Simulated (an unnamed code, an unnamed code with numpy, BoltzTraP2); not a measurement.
# LiTlCl2 (invented, CuAu-ordered zincblende type): deformation potentials from strained cells, part 2 of 2

Aim: how do the band edges of LiTlCl2 (invented, CuAu-ordered zincblende type) move and split under small strains? The cell was relaxed beforehand at this level; its volume lies 10.0 % under that of the starting entry.

unnamed code; DFT PBEsol, scalar-relativistic, plane waves, PAW.

So far. Step 5 (Strained cell: uniform, -0.5 %): The pressure is 0.30 GPa.

### 8. Strained cell: along z, +0.5 %

A stretch along z gives the potentials and stresses for that axis.

The cell differs from the one that the last finished run ended in (a 4.127 → 4.147 Å, c 6.799 → 6.833 Å).

Input file input.yaml:

```yaml
crystal:
  lattice:
    - [4.1474957729, 0.0, 0.0]
    - [0.0, 4.1474957729, 0.0]
    - [0.0, 0.0, 6.8328978608]
  atoms:
    - { symbol: Li, position: [0.0, 0.0, 0.0] }
    - { symbol: Tl, position: [0.5, 0.5, 0.5] }
    - { symbol: Cl, position: [0.0, 0.5, 0.1797636241] }
    - { symbol: Cl, position: [0.5, 0.0, 0.8202363759] }
kpoints:
  mp_grid: { grid: [4, 4, 4] }
hamiltonian:
  xc: pbesol
scf:
  occupations: { method: gaussian, width: 0.01 }
  n_extra_bands: 7
output:
  forces: true
  stress: true
  eigenvalues: true
  eigenstates: { kpoints: [[0.0, 0.5, 0.5], [0.5, 0.0, 0.5], [0.5, 0.5, 0.5]] }
  write_potential: true
  volumetric_format: npy
relax:
  adjacent_minimum: "off"
  f_tol: 0.002
  max_steps: 30
```

The run is started by

```
> dft run input.yaml --threads 2 --pin off --max-ram 5120MiB --backend cpu --events-out ev --progress --plain --runs-dir out
```

Numbers of over 12 decimals in the logs are rounded to 6 here.

Log:

```text
[...]
Crystal: 4 atoms, lattice volume = 117.538 Å³
Basis set: ecut = 420 eV, 2279 PW (Γ), exchange–correlation on 60×60×96 points (8 copies of the dense FFT grid, shifted against one another)
Bands: 22, of which v1, the nominal top of the filled ones, is band 15 counted from 1 (14 counted from 0)
Symmetry: 8 space group operations
[...]
k-point 17: bands = [... 11 lower, -0.3235, -0.3235, -0.2801, 1.8128, 5.4773, 5.4773, 8.1042, 8.6326, ... 3 higher]
--- Relaxed structure (3 steps of the walk, 3 accepted, 0 SCFs on fresh bases) ---
  F+E_penalty+E_count = -13625.39954205 eV   max|allowed force component| = 1.474e-3 eV/Å
  atoms:
    - { symbol: Li, position: [0, 0.0, 0.0] }
    - { symbol: Tl, position: [0.5, 0.5, 0.5] }
    - { symbol: Cl, position: [0, 0.5, 0.180356] }
    - { symbol: Cl, position: [0.5, 0.0, 0.819644] }
[key lines of the parts left out:]
SCF converged after 2 iterations
Free energy (F): -13625.399542 eV
Fermi energy:    3.252505 eV
P = ⅓ Tr σ = -0.1126 GPa (-1.126 kbar)
```

Run time: 3.4 s. Hardware: 2 threads of Intel Xeon 6975P-C (Granite Rapids), shared host; peak memory 0.42 GiB.

From the run's Fermi level; bands 1 to 15 are filled. Levels at the listed points:

```tsv
k1	k2	k3	band 13 (eV)	band 14 (eV)	band 15 (eV)	band 16 (eV)	band 17 (eV)	band 18 (eV)
0	0.5	0.5	-3.1	-2.691	-2.384	1.44	4.191	5.045
0.5	0	0.5	-3.1	-2.691	-2.384	1.44	4.191	5.045
0.5	0.5	0.5	-3.576	-3.533	-1.44	2.225	2.225	4.852
```

### 9. Strained cell: along z, -0.5 %

The opposite sign, so that central differences cancel the even orders.

The cell differs from the one that the last finished run ended in (c 6.833 → 6.765 Å).

input.yaml: that of step 8 with these lines changed.

```diff
@@ -4,3 +4,3 @@
     - [0.0, 4.1474957729, 0.0]
-    - [0.0, 0.0, 6.8328978608]
+    - [0.0, 0.0, 6.7649088273]
   atoms:
```

Log:

```text
[...]
Crystal: 4 atoms, lattice volume = 116.368 Å³
Basis set: ecut = 420 eV, 2271 PW (Γ), exchange–correlation on 60×60×96 points (8 copies of the dense FFT grid, shifted against one another)
Bands: 22, of which v1, the nominal top of the filled ones, is band 15 counted from 1 (14 counted from 0)
Symmetry: 8 space group operations
[...]
k-point 17: bands = [... 11 lower, -0.2704, -0.2704, -0.2131, 1.9328, 5.5951, 5.5951, 8.2301, 8.7451, ... 3 higher]
--- Relaxed structure (3 steps of the walk, 3 accepted, 0 SCFs on fresh bases) ---
  F+E_penalty+E_count = -13625.39951905 eV   max|allowed force component| = 1.197e-3 eV/Å
  atoms:
    - { symbol: Li, position: [0, 0.0, 0.0] }
    - { symbol: Tl, position: [0.5, 0.5, 0.500000] }
    - { symbol: Cl, position: [0, 0.5, 0.179145] }
    - { symbol: Cl, position: [0.5, 0.0, 0.820855] }
[key lines of the parts left out:]
SCF converged after 2 iterations
Free energy (F): -13625.399519 eV
Fermi energy:    3.370106 eV
P = ⅓ Tr σ = 0.1201 GPa (1.201 kbar)
```

Elapsed: 3.5 s, on 2 threads; peak memory 0.42 GiB; 6.6 s of CPU time.

From the run's Fermi level; bands 1 to 15 are filled. Levels at the listed points:

```tsv
k1	k2	k3	band 13 (eV)	band 14 (eV)	band 15 (eV)	band 16 (eV)	band 17 (eV)	band 18 (eV)
0	0.5	0.5	-3.141	-2.755	-2.41	1.437	4.176	5.003
0.5	0	0.5	-3.141	-2.755	-2.41	1.437	4.176	5.003
0.5	0.5	0.5	-3.641	-3.583	-1.437	2.225	2.225	4.86
```

### 10. Deformation potentials

Levels of different cells share no zero. Differences between bands need none; single edges are taken against the potential at the nuclei and a deep semicore band.

This step: DFT PBEsol, scalar-relativistic, plane waves, PAW (unnamed code with numpy post-processing).

This step gave:

```yaml
modulus_for_uniform_scaling_voigt: 19.1 GPa
conduction_volume_potential: 3.051 eV, from the deepest semicore band
valence_volume_potential: 0.614 eV, from the deepest semicore band
longitudinal_constants: 21.5, 21.5, 32.1 GPa, along x, y and z of the run's Cartesian frame, ions relaxed
effective_acoustic_potentials: 4.12, 2.12 eV, electrons and holes, as the scattering model takes them: the volume part, with a shear part where a uniaxial potential or b and d were obtained; below cubic symmetry the r.m.s. over the strain directions that were run, each counted once
bulk_modulus: 15.3 GPa
volume_deformation_potential_of_the_gap: 2.438 eV, dE_gap/dlnV
pressure_coefficient_of_the_gap: -276.7 meV/GPa
```

Central differences at +-0.005; hydro per unit volume strain; mean over a degenerate set; potential at the nuclei: smooth potential under a Gaussian of 0.2 Å, mean over atoms; neither reference gives absolute potentials. Deformation, by row:

```tsv
strain	band	point	kx (Å⁻¹)	ky (Å⁻¹)	kz (Å⁻¹)	dE/d(strain), from the electrostatic potential at the nuclei (eV)	the same from the deepest semicore band (eV)	lowest branch less the mean (eV)	highest branch less the mean (eV)
hydro	conduction	R	0	-0.757	-0.462	0.782	3.051	-	-
hydro	valence	A	-0.757	-0.757	-0.462	-1.656	0.614	-	-
xx	conduction	R	0	-0.757	-0.462	1.72	4.307	-	-
xx	conduction	R	-0.757	0	-0.462	4.011	6.598	-	-
xx	valence	A	-0.757	-0.757	-0.462	-0.554	2.033	-	-
zz	conduction	R	0	-0.757	-0.462	-3.365	-1.729	-	-
zz	valence	A	-0.757	-0.757	-0.462	-3.845	-2.209	-	-
```

One per cent more volume, by uniform scaling, moves the gap of 2.88 eV by +24 meV.

### 11. Outcome

```
modulus for uniform scaling (Voigt)     : 19.1 GPa
conduction volume potential             : 3.051 eV, from the deepest semicore band
valence volume potential                : 0.614 eV, from the deepest semicore band
longitudinal constants                  : 21.5, 21.5, 32.1 GPa, along x, y and z of the run's Cartesian frame, ions relaxed
effective acoustic potentials           : 4.12, 2.12 eV, electrons and holes, as the scattering model takes them: the volume part, with a shear part where a uniaxial potential or b and d were obtained; below cubic symmetry the r.m.s. over the strain directions that were run, each counted once
bulk modulus                            : 15.3 GPa
volume deformation potential of the gap : 2.438 eV, dE_gap/dlnV
pressure coefficient of the gap         : -276.7 meV/GPa
```

In words: The gap changes by 2.44 eV per unit of uniform volume strain, and by -277 meV per GPa of hydrostatic pressure. Uniform shrinking of the cell narrows the gap. Pressure strains the axes unevenly, the soft one most, so the pressure coefficient follows from the strain along each axis and is not the volume potential over the bulk modulus. Differences between bands need no reference. Shifts of a single edge depend on the reference, and neither one used here is absolute. Spin–orbit coupling is left out, which can shift and split bands of the heavier elements. The structure was built on a prototype and is not known to exist; its stability against other structures was not tested. Below cubic symmetry pressure strains the axes unequally, so the pressure coefficient is built from the potentials along the axes and differs from −a/B.

[Launcher and loader lines and one remark on files are left out of these logs.]

[Logs are printed without paths, hosts, clocks, repeated set-up lines and the standing remarks that a program may print on its own settings, such as how far it seeks lower states.]

[Hosts, paths, dates, database ids (printed as entryN), source tags and the programs' standing remarks are cut or masked in the printed files.]
